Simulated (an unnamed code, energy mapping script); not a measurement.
## Spin model of VS in a distorted zinc-blende structure from collinear orders

Wanted: the magnetic order of VS in a distorted zinc-blende structure, its couplings and an estimate of its ordering temperature, by PBE+U (3.52 eV).

Program: the unnamed code. Level of theory: PBE with U = 3.52 eV on V d, ortho-atomic projectors; plane waves, U on orthogonalised atomic orbitals unless named otherwise, collinear spin, no spin–orbit coupling. Results are calculated unless marked as measured.

In doubt: warnings of the run leave room for a lower electronic state (step 4), so energies may not be the lowest and differences between runs may mislead.

## (1) The starting structure

It takes space group I-4m2 (No. 119, tetragonal). Conventional cell: a = 3.733 Å, b = 3.733 Å, c = 6.063 Å, α = 90.00°, β = 90.00°, γ = 90.00°. V has 4 S at 2.40 Å nearest. Nearest to S lie 4 V at 2.40 Å. zincblende prototype, lattice guessed from radii. Farther neighbours and most contacts between anions are not listed. That group holds within 0.01 Å; judged at 0.001 Å it is F222 (No. 22).

Coordinates:

```cif
data_structure
_symmetry_space_group_name_H-M 'P 1'
_symmetry_Int_Tables_number 1
_cell_length_a 4.0201
_cell_length_b 4.0193
_cell_length_c 3.7332
_cell_angle_alpha 62.341
_cell_angle_beta 62.320
_cell_angle_gamma 55.339
_cell_volume 42.25
loop_
_atom_site_label
_atom_site_type_symbol
_atom_site_fract_x
_atom_site_fract_y
_atom_site_fract_z
_atom_site_occupancy
V1 V 0.00000 0.00000 0.00000 1
S2 S 0.25000 0.25000 0.25000 1
```

This cell was built for the study (zincblende prototype, lattice guessed from radii), not taken from an experiment; the compound need not form in this structure.

The cell was relaxed beforehand in the unnamed code under PBEsol with U = 3.2 eV on V d, ortho-atomic projectors, from parallel moments.

The U corrects the self-interaction that lets semilocal functionals spread d and f electrons too far. Its value here is typed, not computed.

## (2) Seed run in the crystal's own cell

A corrected shell can settle in several orbital fillings. One parallel run, with an occupation width a fifth wider than the orders use, therefore is to supply the occupation matrices. All orders start from them.

File input.yaml:

```yaml
crystal:
  lattice:
    - [0.0, 2.640361663, 3.031390373]
    - [2.639190453, 0.0, 3.031390373]
    - [2.639190453, 2.640361663, 0.0]
  atoms:
    - { symbol: V, position: [0.0, 0.0, 0.0], spin: 2.0 }
    - { symbol: S, position: [0.25, 0.25, 0.25] }
magnetization:
  spin_polarized: true
kpoints:
  mp_grid: { grid: [10, 10, 10] }
hamiltonian:
  xc: pbe
  hubbard:
    sites: [{ species: V, l: d, u_eff: 3.52 }]
    projectors: ortho-atomic
scf:
  occupations: { method: fermi_dirac, width: 0.06 }
output:
  eigenvalues: true
```

Run with:

```
dft run input.yaml --threads 4 --pin off --max-ram 8192MiB --backend cpu --events-out ev --progress --plain --runs-dir out
```

Numbers of over 12 decimals in the logs are rounded to 6 here.

Output:

```text
Engine: dft, aarch64-unknown-linux-gnu
Pseudopotentials: kind: paw
Pseudopotential: V, paw, valence charge 13, recommended cutoff 420 eV (normal), V.paw
Pseudopotential: S, paw, valence charge 6, recommended cutoff 420 eV (normal), S.paw
Functional definition: PBE
  parameter kappa = 0.804
  parameter beta = 0.066725
  exchange = pbe_x(kappa = kappa, mu = beta*pi^2/3)
  correlation = pbe_c(beta = beta)
Crystal: 2 atoms, lattice volume = 42.248 Å³
Basis set: ecut = 420 eV, 815 PW (Γ)
Bands: 15, of which v1, the nominal top of the filled ones, is band 10 counted from 1 (9 counted from 0)
Symmetry: 4 space group operations
Space group: F222 (ITA 22), of the structure as read, at distance tolerance 3.5e-5 Å
Magnetic group: BNS 22.45 (UNI 143), of the structure as read, at distance tolerance 3.5e-5 Å
k-points: 171 of 1000 (time reversal used)
Non-local potential: V, projectors of the file, l = 0: 3, l = 1: 2, l = 2: 3, l = 3: 1
Non-local potential: S, projectors of the file, l = 0: 2, l = 1: 2, l = 2: 2
PAW form: soft (Blöchl's): semilocal exchange-correlation on the pseudo side does not see the compensation charge
PAW one-centre angular grid: V, 590 points (default); XC on 64 Gauss nodes
PAW one-centre angular grid: S, 110 points (default); XC on 64 Gauss nodes
Initial density: superposition of atomic densities (chi_scale 0.1, normalization cell, long waves kept (reshape's long-wave potential 0.00 eV rms))
Starting moments: Σ|m| = 2 μB on 1 of 2 sites
Initial wavefunctions: pseudopotential atomic-orbital guess
Functional: x = pbe(κ = 0.804, μ = 0.219515), c = pbe(β = 0.066725)
SCF iter   1: F=—  HF=-3812.900958 eV  |F-HF|=—  |Δ(HF+E_count)|=         —  Δρ=8.12e-2 (↑8.12e-2 ↓2.27e-2)  dr2=3.24e0  dr2_m=7.81e-1  M=3.000 μB ∫|m|=3.334 μB  β_m=1.00  ethr=3.10e-3  ⟨swp⟩=4.9  Hψ=25656  notcnv=0
preconditioner: auto → Kerker (q_TF=auto, 2.388 Å⁻¹)  [metal: Δε(μ)=0.010 eV  Ē_g=8.037 eV  σ=0.060 eV  W_gap=0.04  n_scr=14 (ndim 8)  ℏωp=18.9 eV  f_vac=0.000  D(μ)=1.30/eV (n_scr^D=10)]
spin=Collinear: Kerker preconditioning applied to the charge; magnetization (m = ρ↑ − ρ↓) channel mixes plain (no charge-response kernel on spin).
SCF iter   2: F=—  HF=-3812.909731 eV  |F-HF|=—  |Δ(HF+E_count)|=   8.77e-3  Δρ=2.12e-2 (↑2.12e-2 ↓1.80e-2)  dr2=8.05e-1  dr2_m=1.36e-2  M=3.000 μB ∫|m|=3.425 μB  β_m=1.00  ethr=3.10e-3  ⟨swp⟩=2.3  Hψ=12148  notcnv=0  defer=253
SCF iter   3: F=—  HF=-3813.074619 eV  |F-HF|=—  |Δ(HF+E_count)|=   1.65e-1  Δρ=1.43e-2 (↑1.43e-2 ↓8.69e-3)  dr2=1.86e-1  dr2_m=1.37e-2  M=3.000 μB ∫|m|=3.386 μB  β_m=0.30  ethr=3.10e-3  ⟨swp⟩=2.3  Hψ=7287  notcnv=0  defer=253
[...]
SCF 1 converged in 16 iterations: F = -3813.501609 eV  dr2 = 4.32e-9
[...]
Symmetry: 2 space group operations
k-points: 282 of 1000 (time reversal used)
[...]
Starting moments: Σ|m| = 2 μB on 1 of 2 sites; this step starts from the density that it was given
[...]
spin=Collinear: Kerker preconditioning applied to the charge; magnetization (m = ρ↑ − ρ↓) channel mixes plain (no charge-response kernel on spin).
[...]
an SCF along what the orbitals of the run's state read of its open shells (or to have them read: on a GPU, or by another smearing), with 2 of the crystal's symmetry operations given up (282 k-points in place of 171), reached no lower state that the run goes on to. This is no proof of a minimum
[...]
spin=Collinear: Kerker preconditioning applied to the charge; magnetization (m = ρ↑ − ρ↓) channel mixes plain (no charge-response kernel on spin).
[...]
an SCF along what the orbitals of the run's state read of its open shells (or to have them read: on a GPU, or by another smearing), with 2 of the crystal's symmetry operations given up (282 k-points in place of 171), reached no lower state that the run goes on to. This is no proof of a minimum
SCF converged after 16 iterations
Magnetization: 3.0000 μB (11.0000 up, 8.0000 down)
Absolute magnetization: 3.2384 μB (∫|ρ↑−ρ↓|, with the PAW one-centre terms)
Spin contamination: 0.0497 ħ² per cell (⟨S²⟩ above its minimum at these occupations)
Per-site moments (μB) at R_I (Å): [(2.426956, 0.991849), (-0.094619, 0.991849)]
Free energy (F): -3813.501609 eV
Harris-Foulkes:  -3813.501609 eV  (|F-HF|=9.92e-9)
Internal energy: -3813.497163 eV  (E = F + TS)
E sigma→0 (E₀):  -3813.499386 eV
Entropy (-TS):   -0.004446 eV (-2.223 meV/atom)
Fermi energy:    8.565718 eV
--- Per-component energies (eV) ---
  E_band       = -253.427654
  E_kinetic    = 442.365681
  E_local      = -1604.084311  (includes V_loc(G=0)·N_el)
  E_nonlocal   = -11.052452
  E_hartree    = 690.897117
  E_xc         = -226.217422
  E_vxc        = -250.899318  (∫ρ·V_xc dr)
  E_hubbard    = 1.530146  (on-site DFT+U / exact-exchange correction)
  E_vhub       = -3.405161  (the Hubbard potential's part of the band-sum identity)
  E_paw        = -1717.050987  (= ΣΔE_a)
  E_vpaw       = -208.146674  (= ΣTr[D̂ρ^β])
  E_aug_tail   = 0.000273  (compensation charges beyond the density's cutoff)
  E_ewald      = -1389.885207
  E_smearing   = -0.004446  (= −TS)
  E_closure    = 0.000000  (closes the sum)
  Σ components = -3813.501609   (vs F -3813.501609, Δ=0.00e0)
--- Band table (eV; the first three rows and the last of 342) ---
  k-point 0 ↑: bands = [... 6 lower, 4.5913, 4.5916, 5.2419, 6.1885, 9.6173, 9.6957, 11.5001, 11.5003, ... 1 higher]
  k-point 1 ↑: bands = [... 6 lower, 4.3858, 4.6095, 5.2816, 6.1851, 9.4144, 10.0543, 11.3185, 11.3810, ... 1 higher]
  k-point 2 ↑: bands = [... 6 lower, 3.9850, 4.6385, 5.4139, 6.2137, 8.9056, 10.5728, 11.0729, 11.1619, ... 1 higher]
  k-point 170 ↓: bands = [... 6 lower, 5.2827, 5.2828, 9.4921, 10.9851, 11.2991, 11.2993, 12.7189, 14.9401, ... 1 higher]
Occupation matrices written to <dir>
```

It took 44 s on 4 threads of Arm Neoverse V1, shared host; peak memory 1.2 GiB; 2.8 min of CPU time.

Reading the cycles: dr2 is the Hartree energy of the density residual (eV), the measure of convergence; HF is the Harris–Foulkes estimate of the energy, which meets the free energy F at convergence.

This step gave:

```yaml
final_state: ferromagnetic
electrons_in_the_corrected_shells: 3.674 e
largest_moment: 2.427 μB
```

## (3) Run 1 (parallel; cell A, 4 atoms)

The parallel order is the zero of energy for this cell and mesh.

File input.yaml:

```yaml
crystal:
  lattice:
    - [-2.639190453, 2.640361663, 0.0]
    - [-2.639190453, 0.0, -3.031390373]
    - [-5.278380906, -2.640361663, 3.031390373]
  atoms:
    - { symbol: V, position: [0.0, 0.0, 0.0], spin: 2.0 }
    - { symbol: V, position: [0.5, 0.5, 0.5], spin: 2.0 }
    - { symbol: S, position: [0.375, 0.375, 0.875] }
    - { symbol: S, position: [0.875, 0.875, 0.375] }
magnetization:
  spin_polarized: true
kpoints:
  mp_grid: { grid: [10, 9, 5] }
hamiltonian:
  xc: pbe
  hubbard:
    sites:
      - { species: V, l: d, u_eff: 3.52 }
      - { site: 0, l: d, u_eff: 3.52, starting_ns: [{ spin: up, occupation_matrix: v1_major }, { spin: down, occupation_matrix: v1_minor }] }
      - { site: 1, l: d, u_eff: 3.52, starting_ns: [{ spin: up, occupation_matrix: v1_major }, { spin: down, occupation_matrix: v1_minor }] }
    projectors: ortho-atomic
    occupation_matrices:
      v1_major:
        matrix:
          - [0.963, 0.0, 0.0, 0.0, 0.0]
          - [0.0, 0.274, 0.0, 0.0, 0.0]
          - [0.0, 0.0, 0.274, 0.0, 0.0]
          - [0.0, 0.0, 0.0, 0.965, 0.0]
          - [0.0, 0.0, 0.0, 0.0, 0.877]
      v1_minor:
        matrix:
          - [0.035, 0.0, 0.0, 0.0, 0.0]
          - [0.0, 0.097, 0.0, 0.0, 0.0]
          - [0.0, 0.0, 0.097, 0.0, 0.0]
          - [0.0, 0.0, 0.0, 0.028, 0.0]
          - [0.0, 0.0, 0.0, 0.0, 0.063]
scf:
  occupations: { method: fermi_dirac, width: 0.05 }
output:
  eigenvalues: true
```

Output:

```text
[...]
Crystal: 4 atoms, lattice volume = 84.496 Å³
Basis set: ecut = 420 eV, 1649 PW (Γ)
Bands: 26, of which v1, the nominal top of the filled ones, is band 19 counted from 1 (18 counted from 0)
Symmetry: 2 space group operations
[...]
k-points: 226 of 450 (time reversal used)
[...]
Starting moments: Σ|m| = 4 μB on 2 of 4 sites
[...]
SCF iter   1: F=—  HF=-7627.190204 eV  |F-HF|=—  |Δ(HF+E_count)|=         —  Δρ=8.45e-2 (↑8.45e-2 ↓2.30e-2)  dr2=5.88e0  dr2_m=1.69e0  M=6.000 μB ∫|m|=6.431 μB  β_m=1.00  ethr=3.10e-3  ⟨swp⟩=5.4  Hψ=45822  notcnv=0
[...]
SCF iter   9: F=—  HF=-7626.999655 eV  |F-HF|=—  |Δ(HF+E_count)|=   2.86e-3  Δρ=1.20e-4 (↑1.20e-4 ↓7.82e-5)  dr2=9.04e-6  dr2_m=2.04e-6  M=6.000 μB ∫|m|=6.486 μB  β_m=0.30  ethr=5.84e-8  ⟨swp⟩=2.0  Hψ=20088  notcnv=0  defer=761
[...]
spin-set hold released at iteration 9 (settled: charge residual and site-moment steps within their bounds): the magnetisation degrees of freedom join the quasi-Newton model from the next iteration; the mixer history was flushed
SCF iter  10: F=—  HF=-7627.001112 eV  |F-HF|=—  |Δ(HF+E_count)|=   1.46e-3  Δρ=1.23e-4 (↑1.23e-4 ↓6.19e-5)  dr2=6.51e-6  dr2_m=2.89e-6  M=6.000 μB ∫|m|=6.485 μB  β_m=0.65  ethr=2.38e-8  ⟨swp⟩=2.0  Hψ=19716  notcnv=0  defer=761
[...]
SCF iter  16: F=-7627.002698 eV  HF=-7627.002698 eV  |F-HF|=9.35e-8  |Δ(HF+E_count)|=   5.09e-7  Δρ=8.50e-6 (↑8.50e-6 ↓7.47e-7)  dr2=2.02e-8  dr2_m=1.34e-8  M=6.000 μB ∫|m|=6.475 μB  ethr=1.03e-10  ⟨swp⟩=2.6  Hψ=25114  notcnv=0
SCF 1 converged in 16 iterations: F = -7627.002698 eV  dr2 = 2.02e-8
[...]
SCF converged after 16 iterations
Magnetization: 6.0000 μB (22.0000 up, 16.0000 down)
Absolute magnetization: 6.4761 μB (∫|ρ↑−ρ↓|, with the PAW one-centre terms)
[...]
Per-site moments (μB) at R_I (Å): [(2.426998, 0.991849), (2.426998, 0.991849), (-0.094435, 0.991849), (-0.094435, 0.991849)]
Free energy (F): -7627.002698 eV
[...]
Internal energy: -7626.997203 eV  (E = F + TS)
E sigma→0 (E₀):  -7626.999951 eV
Entropy (-TS):   -0.005495 eV (-1.374 meV/atom)
Fermi energy:    8.555008 eV
[...]
--- Specified on-site occupations, and those of the state reported ---
  electrons in the specified blocks: 7.3460 specified, 7.3471 found
  site 0 (l=d) ↑: largest change of an orbital's occupation 0.0022; electrons 3.3530 specified, 3.3538 found; spectral distance 0.0018
[...]
site 0 (l=d) ↓: largest change of an orbital's occupation 0.0004; electrons 0.3200 specified, 0.3198 found; spectral distance 0.0005
[...]
--- Band table (eV; the first three rows and the last of 452) ---
  k-point 0 ↑: bands = [... 15 lower, 4.5935, 5.2420, 6.0676, 6.1899, 6.5901, 7.4699, 9.5357, 9.6178, ... 3 higher]
  k-point 1 ↑: bands = [... 15 lower, 4.6092, 5.2818, 5.9280, 6.1864, 6.5043, 7.6932, 9.4134, 9.7294, ... 3 higher]
  k-point 2 ↑: bands = [... 15 lower, 4.6382, 5.4139, 5.6508, 6.2149, 6.3332, 8.2464, 8.9047, 10.1880, ... 3 higher]
  k-point 225 ↓: bands = [... 15 lower, 5.1286, 9.5061, 10.6292, 11.1029, 11.4625, 11.7228, 11.7665, 12.3241, ... 3 higher]
Occupation matrices written to <dir>
```

Wall time 46 s (4 threads); peak memory 1.1 GiB.

Spin moment in the sphere by atom:

| atom | spin moment in the sphere (μB) |
| --- | --- |
| V1 | 2.43 |
| V2 | 2.43 |
| S3 | -0.09 |
| S4 | -0.09 |

The run ends ferromagnetic.

## (4) Run 2 (compensated +−; cell A, 4 atoms)

This order reverses 2 of the 4 neighbours at 3.73 Å, 4 of the 8 neighbours at 4.02 Å and 4 of the 4 neighbours at 5.28 Å, counted for an average magnetic atom.

Changes to input.yaml since step 3:

```diff
@@ -7,3 +7,3 @@
     - { symbol: V, position: [0.0, 0.0, 0.0], spin: 2.0 }
-    - { symbol: V, position: [0.5, 0.5, 0.5], spin: 2.0 }
+    - { symbol: V, position: [0.5, 0.5, 0.5], spin: -2.0 }
     - { symbol: S, position: [0.375, 0.375, 0.875] }
@@ -20,3 +20,3 @@
       - { site: 0, l: d, u_eff: 3.52, starting_ns: [{ spin: up, occupation_matrix: v1_major }, { spin: down, occupation_matrix: v1_minor }] }
-      - { site: 1, l: d, u_eff: 3.52, starting_ns: [{ spin: up, occupation_matrix: v1_major }, { spin: down, occupation_matrix: v1_minor }] }
+      - { site: 1, l: d, u_eff: 3.52, starting_ns: [{ spin: up, occupation_matrix: v1_minor }, { spin: down, occupation_matrix: v1_major }] }
     projectors: ortho-atomic
```

Output:

```text
[...]
Crystal: 4 atoms, lattice volume = 84.496 Å³
Basis set: ecut = 420 eV, 1649 PW (Γ)
Bands: 26, of which v1, the nominal top of the filled ones, is band 19 counted from 1 (18 counted from 0)
Symmetry: 1 space group operations
[...]
k-points: 226 of 450 (time reversal used)
[...]
Starting moments: Σ|m| = 4 μB on 2 of 4 sites
Starting magnetic order: antiferromagnet; a translation exchanges its spin sublattices: spin-degenerate at every k-point
[...]
the translation (0.5, 0.5, 0.5) carries every atom to within crystal.symmetry.tolerance of an atom of its element with the starting moment reversed, but both spin channels are solved: the dense FFT box has an odd point count along it
SCF iter   1: F=—  HF=-7626.985065 eV  |F-HF|=—  |Δ(HF+E_count)|=         —  Δρ=6.04e-2 (↑6.04e-2 ↓6.04e-2)  dr2=5.72e0  dr2_m=1.53e0  M=0.000 μB ∫|m|=6.082 μB  β_m=1.00  ethr=3.10e-3  ⟨swp⟩=5.0  Hψ=46068  notcnv=0
[...]
SCF iter  36: F=-7626.832073 eV  HF=-7626.832073 eV  |F-HF|=8.72e-8  |Δ(HF+E_count)|=   1.59e-6  Δρ=6.41e-6 (↑5.04e-6 ↓6.41e-6)  dr2=2.12e-8  dr2_m=1.20e-8  M=-0.000 μB ∫|m|=5.975 μB  ethr=1.02e-10  ⟨swp⟩=4.9  Hψ=41662  notcnv=0
SCF 1 converged in 36 iterations: F = -7626.832073 eV  dr2 = 2.12e-8
[...]
Following the negative reading down, search 1: the free energy F (with its fill's electron-count term) along its direction. At the converged state itself: F - F(close) = -1.182e-10 eV
  point 1 (+, 4.0e-4 eV away): F - F(close) = -3.280e-6 eV
  point 2 (+, 1.6e-3 eV away): F - F(close) = -2.269e-5 eV
  point 3 (+, 6.4e-3 eV away): F - F(close) = -1.053e-4 eV
  point 4 (+, 2.6e-2 eV away): F - F(close) = -4.048e-4 eV
  point 5 (+, 1.0e-1 eV away): F - F(close) = -1.170e-3 eV
  point 6 (+, 4.1e-1 eV away): F - F(close) = +2.544e-5 eV
  point 7 (+, 1.6e0 eV away): F - F(close) = +3.449e-2 eV
  point 8 (-, 6.4e-3 eV away): F - F(close) = -1.691e-4 eV
  point 9 (-, 2.6e-2 eV away): F - F(close) = -6.682e-4 eV
  point 10 (-, 1.0e-1 eV away): F - F(close) = -2.758e-3 eV
  point 11 (-, 4.1e-1 eV away): F - F(close) = -1.080e-2 eV
  point 12 (-, 1.6e0 eV away): F - F(close) = -2.244e-2 eV
  point 13 (-, 6.6e0 eV away): F - F(close) = +1.183e-1 eV
[...]
spin=Collinear: Resta preconditioning applied to the charge; magnetization (m = ρ↑ − ρ↓) channel mixes plain (no charge-response kernel on spin).
[...]
SCF 2 converged in 43 iterations: F = -7626.904764 eV  dr2 = 1.64e-8
[...]
point 1 (+, 4.0e-4 eV away): F - F(close) = -1.171e-5 eV
  point 2 (+, 1.6e-3 eV away): F - F(close) = -2.698e-5 eV
  point 3 (+, 6.4e-3 eV away): F - F(close) = -6.771e-5 eV
  point 4 (+, 2.6e-2 eV away): F - F(close) = -1.801e-4 eV
  point 5 (+, 1.0e-1 eV away): F - F(close) = -3.174e-4 eV
  point 6 (+, 4.1e-1 eV away): F - F(close) = +2.689e-3 eV
  point 7 (-, 6.4e-3 eV away): F - F(close) = +1.974e-5 eV
  point 8 (-, 2.6e-2 eV away): F - F(close) = +3.222e-5 eV
  point 9 (-, 1.0e-1 eV away): F - F(close) = +3.736e-4 eV
[...]
SCF 3 converged in 10 iterations: F = -7626.912875 eV  dr2 = 9.83e-9
WARN: The SCF behind a search for a lower state had not converged behind 30 iterations. Another took its place, and the run ends on its state or on one found behind it. That no lower state lies beside that one is not known: compare its free energy with those of runs from other starting moments or densities.
The result is that of the SCF that stage 2 started: 0.081 eV lower in free energy than the state whose close was followed first; 109 iterations were spent on what was left
SCF converged after 10 iterations
Stability not told: the SCF's own minimisation came to no verdict on its close; the lowest value that the minimisation read is 2.8e-2 (residual 2.8e-3): no lower mode is shown, and none is ruled out
Magnetization: -0.0001 μB (19.0000 up, 19.0000 down)
Absolute magnetization: 5.8723 μB (∫|ρ↑−ρ↓|, with the PAW one-centre terms)
[...]
Per-site moments (μB) at R_I (Å): [(2.312337, 0.991849), (-2.312395, 0.991849), (-0.021905, 0.991849), (0.021922, 0.991849)]
Free energy (F): -7626.912875 eV
[...]
Internal energy: -7626.912102 eV  (E = F + TS)
E sigma→0 (E₀):  -7626.912489 eV
Entropy (-TS):   -0.000773 eV (-0.193 meV/atom)
Fermi energy:    8.471746 eV
[...]
--- Specified on-site occupations, and those of the state reported ---
  electrons in the specified blocks: 7.3460 specified, 7.2322 found
[...]
--- Band table (eV; the first three rows and the last of 452) ---
  k-point 0 ↑: bands = [... 15 lower, 5.1802, 5.8871, 6.6588, 8.3067, 9.9353, 10.4107, 10.7937, 11.2727, ... 3 higher]
  k-point 1 ↑: bands = [... 15 lower, 5.1786, 5.8712, 6.5945, 8.3025, 10.2162, 10.4879, 10.7624, 11.4604, ... 3 higher]
  k-point 2 ↑: bands = [... 15 lower, 5.2035, 5.8450, 6.4946, 8.3130, 10.4438, 10.6750, 11.0217, 11.6906, ... 3 higher]
  k-point 225 ↓: bands = [... 15 lower, 4.7332, 6.2677, 6.6906, 7.0448, 8.7674, 9.9901, 10.5157, 11.1854, ... 3 higher]
Occupation matrices written to <dir>
```

Run time: 9.8 min. Hardware: 4 threads; peak memory 2.4 GiB.

Spin moment in the sphere by atom:

| atom | spin moment in the sphere (μB) |
| --- | --- |
| V1 | 2.31 |
| V2 | -2.31 |
| S3 | -0.02 |
| S4 | 0.02 |

The run ends antiferromagnetic, 43.73 meV a magnetic atom above the parallel order of its cell.

(Continued in part 2 of 2.)

[Logs and program files are shortened in this print: banners, set-up blocks, solver, clock and traceback lines can be left out without a mark of their own.]

[Logs are printed without paths, hosts, clocks, repeated set-up lines and the standing remarks that a program may print on its own settings, such as how far it seeks lower states.]

[Hosts, paths, dates, database ids (printed as entryN), source tags and the programs' standing remarks are cut or masked in the printed files.]

[Where a cell is said to come from a database of computed structures, the database is the Materials Project.]
